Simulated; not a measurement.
# Bands, cutoff and cost in G0W0 for MoS2 (2H monolayer), part 2 of 2

Wanted: a G0W0 gap for MoS2 (2H monolayer) that is converged in bands and cutoff, or an estimate of the limit.

G0W0 on PBE, plane waves, PAW. Known limits of the many-body steps: not at the basis limit; coarse mesh for a sheet; no spin-orbit coupling.

So far. Step 5 (1247 empty bands, screening to 165 eV): Against the run with 9×9×1 mesh, 678 empty bands, screening to 110 eV, the gap moves by +0.004 eV.

## 6. Changing the k mesh: 6×6×1 mesh, 315 empty bands, screening to 66 eV

Only the mesh changes. It samples the long-range screening, which converges on its own terms. Bands and cutoff differ from the step before, so it is read against an earlier run that matches them.

The input, input.yaml:

```yaml
crystal:
  lattice:
    - [3.184743661, 0.0, 0.0]
    - [-1.5923718305, 2.758068915, 0.0]
    - [0.0, 0.0, 29.5]
  atoms:
    - { symbol: Mo, position: [0.3333333333, 0.6666666667, 0.5] }
    - { symbol: S, position: [0.6666666667, 0.3333333333, 0.5529730916] }
    - { symbol: S, position: [0.6666666667, 0.3333333333, 0.4470269084] }
  periodic: [true, true, false]
kpoints:
  mp_grid: { grid: [6, 6, 1] }
hamiltonian:
  xc: pbe
  pseudopotentials: { kind: paw, paw: { folder: "./paw" } }
scf:
  occupations: { method: fixed }
gw:
  n_empty_bands: 315
  ecut_chi: 66.0
  qp_bands: [v2, c2]
  qp_kpoints: band_edges
  screening: { model: contour_deformation }
```

The run is started by

```bash
$ dft run input.yaml --threads 3 --pin off --max-ram 92160MiB --backend cuda --events-out ev --progress --plain --runs-dir out --devices 1 --max-vram 13GiB
```

Numbers of over 12 decimals in the logs are rounded to 6 here.

Output:

```text
GPUs: using 1 of 1 available (devices: 1).
[...]
GPU FFT provider: cuFFT
GPU libraries: cuBLAS 13.8.2, cuFFT 12.4.0, cuSOLVER 12.3.4
Crystal: 3 atoms, lattice volume = 259.120 Å³
Basis set: ecut = 420 eV, 5127 PW (Γ)
Bands: 17, of which v1, the nominal top of the filled ones, is band 13 counted from 1 (12 counted from 0)
Symmetry: 12 space group operations
[...]
k-points: 7 of 36 (time reversal used)
[...]
1    15     -3.3725   -13.7381    -4.1134   -18.6697  0.7232    -2.5295    -2.5543  root
[...]
6    12     -8.0805   -19.8619     2.8084   -16.8539  0.6832    -8.2819    -8.2802  root
     6    13     -5.9578   -19.3282     0.5380   -18.8942  0.7161    -5.8540    -5.8537  root
     6    14     -4.2842   -16.1078    -3.5763   -20.5089  0.7131    -3.4370    -3.4595  root
     6    15     -2.8785   -12.6934    -4.3557   -17.8438  0.7161    -2.0577    -2.0838  root
[key lines of the parts left out:]
SCF converged after 9 iterations
Free energy (F): -6762.849535 eV
Fermi energy:    -5.940067 eV
```

The job ended after 26 s (1 × NVIDIA H100 80GB HBM3 (shared by 6 runs) with 3 threads of AMD EPYC 7R13 (Zen 3), shared host; peak memory 1.4 GiB).

Numbers from this step:

```
bands summed                                 : 328
plane waves in the screening matrix          : 315
G0W0 gap on the mesh                         : 2.394 eV
k of the valence top                         : 0.3333, 0.3333, 0
k of the conduction bottom                   : 0.3333, 0.3333, 0
starting gap on the mesh                     : 1.656 eV
least direct G0W0 gap on the computed points : 2.394 eV
```

Against the run with 9×9×1 mesh, 315 empty bands, screening to 66 eV, the gap moves by −0.015 eV.

## 7. Changing the k mesh: 3×3×1 mesh, 315 empty bands, screening to 66 eV

Changes to input.yaml since step 6:

```diff
@@ -11,3 +11,3 @@
 kpoints:
-  mp_grid: { grid: [6, 6, 1] }
+  mp_grid: { grid: [3, 3, 1] }
 hamiltonian:
```

Output:

```text
GPUs: using 1 of 1 available (devices: 1).
[...]
GPU FFT provider: cuFFT
GPU libraries: cuBLAS 13.8.2, cuFFT 12.4.0, cuSOLVER 12.3.4
Crystal: 3 atoms, lattice volume = 259.120 Å³
Basis set: ecut = 420 eV, 5127 PW (Γ)
Bands: 17, of which v1, the nominal top of the filled ones, is band 13 counted from 1 (12 counted from 0)
Symmetry: 12 space group operations
[...]
k-points: 3 of 9 (time reversal used)
[...]
1    14     -3.6790   -15.2634    -4.2465   -20.2358  0.6835    -2.9216    -2.9531  root
     1    15     -3.5870   -14.1526    -4.2173   -18.9842  0.6851    -2.9504    -2.9728  root
     2    12     -8.1059   -19.7466     2.8568   -16.8308  0.6679    -8.1650    -8.1648  root
     2    13     -5.8948   -19.7707     1.0827   -18.8627  0.6894    -5.7212    -5.7201  root
     2    14     -4.2542   -15.4444    -4.3076   -20.4843  0.6839    -3.4903    -3.5218  root
     2    15     -2.8820   -12.7556    -4.4582   -17.8388  0.6940    -2.2340    -2.2570  root
[key lines of the parts left out:]
SCF converged after 10 iterations
Free energy (F): -6762.885275 eV
Fermi energy:    -5.894794 eV
```

It took 20 s on 1 × NVIDIA H100 80GB HBM3 (shared by 6 runs) with 3 threads; peak memory 1.2 GiB.

Numbers from this step:

```yaml
bands_summed: 328
plane_waves_in_the_screening_matrix: 315
g0w0_gap_on_the_mesh: 2.198 eV
k_of_the_valence_top: 0.3333, 0.3333, 0
k_of_the_conduction_bottom: 0.3333, 0.3333, 0
starting_gap_on_the_mesh: 1.641 eV
least_direct_g0w0_gap_on_the_computed_points: 2.198 eV
```

Against the run with 6×6×1 mesh, 315 empty bands, screening to 66 eV, the gap moves by −0.20 eV.

## 8. Changing the k mesh: 12×12×1 mesh, 315 empty bands, screening to 66 eV

Changes to input.yaml since step 7:

```diff
@@ -11,3 +11,3 @@
 kpoints:
-  mp_grid: { grid: [3, 3, 1] }
+  mp_grid: { grid: [12, 12, 1] }
 hamiltonian:
```

Output:

```text
GPUs: using 1 of 1 available (devices: 1).
[...]
GPU FFT provider: cuFFT
GPU libraries: cuBLAS 13.8.2, cuFFT 12.4.0, cuSOLVER 12.3.4
Crystal: 3 atoms, lattice volume = 259.120 Å³
Basis set: ecut = 420 eV, 5127 PW (Γ)
Bands: 17, of which v1, the nominal top of the filled ones, is band 13 counted from 1 (12 counted from 0)
Symmetry: 12 space group operations
[...]
k-points: 19 of 144 (time reversal used)
[...]
1    15     -3.2143   -13.5711    -3.8248   -18.1260  0.7089    -2.4641    -2.4842  root
[...]
18    12     -8.0813   -19.8747     2.8022   -16.8539  0.6861    -8.3020    -8.2999  root
    18    13     -5.9596   -19.2203     0.4274   -18.8943  0.7211    -5.8583    -5.8581  root
    18    14     -4.2844   -16.2216    -3.4536   -20.5092  0.7184    -3.4317    -3.4504  root
    18    15     -2.8793   -12.6883    -4.3341   -17.8438  0.7198    -2.0334    -2.0578  root
[key lines of the parts left out:]
SCF converged after 9 iterations
Free energy (F): -6762.850829 eV
Fermi energy:    -5.940376 eV
```

Elapsed: 72 s, on 1 × NVIDIA H100 80GB HBM3 (shared by 6 runs) with 3 threads; peak memory 2 GiB.

This step gave:

| Property | Result |
| --- | --- |
| bands summed | 328 |
| plane waves in the screening matrix | 315 |
| G0W0 gap on the mesh | 2.408 eV |
| k of the valence top | 0.3333, 0.3333, 0 |
| k of the conduction bottom | 0.3333, 0.3333, 0 |
| starting gap on the mesh | 1.656 eV |
| least direct G0W0 gap on the computed points | 2.408 eV |

Against the run with 3×3×1 mesh, 315 empty bands, screening to 66 eV, the gap moves by +0.21 eV.

## 9. The runs together

Times are wall times on 1 × NVIDIA H100 80GB HBM3 (shared by 6 runs) with 3 threads of AMD EPYC 7R13 (Zen 3), shared host. The host was busy with other work, so they are no guide to cost.

```tsv
mesh	files	frequency	bands summed	cutoff (eV)	start (eV)	G0W0 (eV)	time	host memory (GiB)
9×9×1	default PAW	contour deformation	124	33	1.656	2.415	23 s	1.2
9×9×1	default PAW	contour deformation	328	66	1.656	2.409	54 s	1.6
9×9×1	default PAW	contour deformation	691	110	1.656	2.418	87 s	2.8
9×9×1	default PAW	contour deformation	1260	165	1.656	2.422	3.5 min	5.7
6×6×1	default PAW	contour deformation	328	66	1.656	2.394	26 s	1.4
3×3×1	default PAW	contour deformation	328	66	1.641	2.198	20 s	1.2
12×12×1	default PAW	contour deformation	328	66	1.656	2.408	72 s	2.0
```

The parts of the quasiparticle energy at the two band edges (eV; QP = start + Σx + Σc − Vxc):

```tsv
run	edge	start	Σx	Σc	Vxc	Z	QP
124 bands	valence top	-5.96	-19.24	0.86	-18.89	0.73	-5.45
124 bands	conduction bottom	-4.28	-16.20	-3.06	-20.51	0.73	-3.04
328 bands	valence top	-5.96	-19.24	0.45	-18.89	0.72	-5.86
328 bands	conduction bottom	-4.28	-16.20	-3.48	-20.51	0.72	-3.45
691 bands	valence top	-5.96	-19.24	0.23	-18.89	0.72	-6.08
691 bands	conduction bottom	-4.28	-16.20	-3.69	-20.51	0.71	-3.66
1260 bands	valence top	-5.96	-19.24	0.10	-18.89	0.71	-6.21
1260 bands	conduction bottom	-4.28	-16.20	-3.82	-20.51	0.71	-3.79
```

 Where G0W0 reorders the edges (124 bands, 328 bands, 691 bands and 1260 bands), the two states listed lie further apart at the start than the starting gap.

## 10. Results

| Item | Value |
| --- | --- |
| 124 bands, 33 eV | 2.415 eV |
| 328 bands, 66 eV | 2.409 eV |
| 691 bands, 110 eV | 2.418 eV |
| 1260 bands, 165 eV | 2.422 eV |
| estimated limit in bands and cutoff | 2.43 eV |
| mesh and start | 9×9×1, PBE |

What this shows: A line in one over the bands through the two highest rungs gives 2.43 eV, +0.01 eV from the top rung; the pair below gives 2.43 eV, in fair agreement. The rungs stand 0.01 eV (124 bands), 0.02 eV (328 bands), 0.01 eV (691 bands) and 0.01 eV (1260 bands) from it. From 124 to 1260 bands the gap moves by +0.01 eV while the time grows 9.3-fold. Σc changes by −0.76 eV at the valence top and −0.75 eV at the conduction bottom, so the levels themselves move more than the gap between them. On the 6×6×1 mesh in place of 9×9×1 the gap differs by −0.01 eV, of which −0.0001 eV is already in the start. On the 3×3×1 mesh in place of 9×9×1 the gap differs by −0.21 eV, of which −0.02 eV is already in the start. On the 12×12×1 mesh in place of 9×9×1 the gap differs by −0.001 eV, of which +0.0001 eV is already in the start. The cheapest rung within 0.1 eV of this estimate is that with 124 bands (23 s). The mesh in the plane is coarse for a sheet; gap and any exciton binding can still move on denser ones. The many-body steps are scalar-relativistic: spin-orbit coupling is not in them.

[Paths, hosts, dates, memory and timing lines, banners, echoed tables and standing remarks are left out of the program output.]

[Logs are printed without paths, hosts, clocks, repeated set-up lines and the standing remarks that a program may print on its own settings, such as how far it seeks lower states.]

[Runs of the session that timed out or met a known fault of the program may be left out.]

[Cells called generated may have been cut or substituted from an entry of the Crystallography Open Database or the Materials Project.]

[Hosts, paths, dates, database ids (printed as entryN), source tags and the programs' standing remarks are cut or masked in the printed files.]
